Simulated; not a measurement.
```json
{"subject": "Mo wire along [111], 19 atoms a period: bands along the axis", "lattice_ang": [[15.738, -0.0, -0.0], [-0.0, 17.121, 0.0], [-0.0, 0.0, 2.6733]], "atoms": [["Mo", 0.2182, 0.5, 1.0], ["Mo", 0.3591, 0.7242, 0.9999], ["Mo", 0.5, 0.5, 1.0], ["Mo", 0.6409, 0.7242, 0.9999], ["Mo", 0.2254, 0.6458, 0.341], ["Mo", 0.356, 0.4236, 0.3313], ["Mo", 0.5, 0.2086, 0.3409], ["Mo", 0.5, 0.6527, 0.3317], ["Mo", 0.644, 0.4236, 0.3313], ["Mo", 0.7746, 0.6458, 0.341], ["Mo", 0.2254, 0.3542, 0.659], ["Mo", 0.356, 0.5764, 0.6687], ["Mo", 0.5, 0.3473, 0.6683], ["Mo", 0.5, 0.7913, 0.6591], ["Mo", 0.644, 0.5764, 0.6687], ["Mo", 0.7746, 0.3542, 0.659], ["Mo", 0.3591, 0.2758, 0.0001], ["Mo", 0.6409, 0.2758, 0.0001], ["Mo", 0.7818, 0.5, 1.0]], "method": "DFT PBE, plane waves, PAW; relaxation of a wire's period; PAW set soft_1 (and 1 further level or step)", "program": "unnamed code", "settings_of_one_run": "cutoff 420 eV, 1×1×30 k-mesh, Fermi-Dirac occupations, smearing width 0.05 eV, PAW set soft 1", "cost": "2 runs, 2.3 min in all on 4 threads of AMD EPYC 9R45, shared host (the runs of this entry)", "notes": "Values taken over the cell’s volume include its vacuum.", "results": {"cell_length_pbe": "2.673 Å", "ballistic_conductance_by_band_crossings_a_lower_bound_pbe": "19 G₀"}}
```

[Logs are printed without paths, hosts, clocks, repeated set-up lines and the standing remarks that a program may print on its own settings, such as how far it seeks lower states.]

[Hosts, paths, dates, database ids (printed as entryN), source tags and the programs' standing remarks are cut or masked in the printed files.]
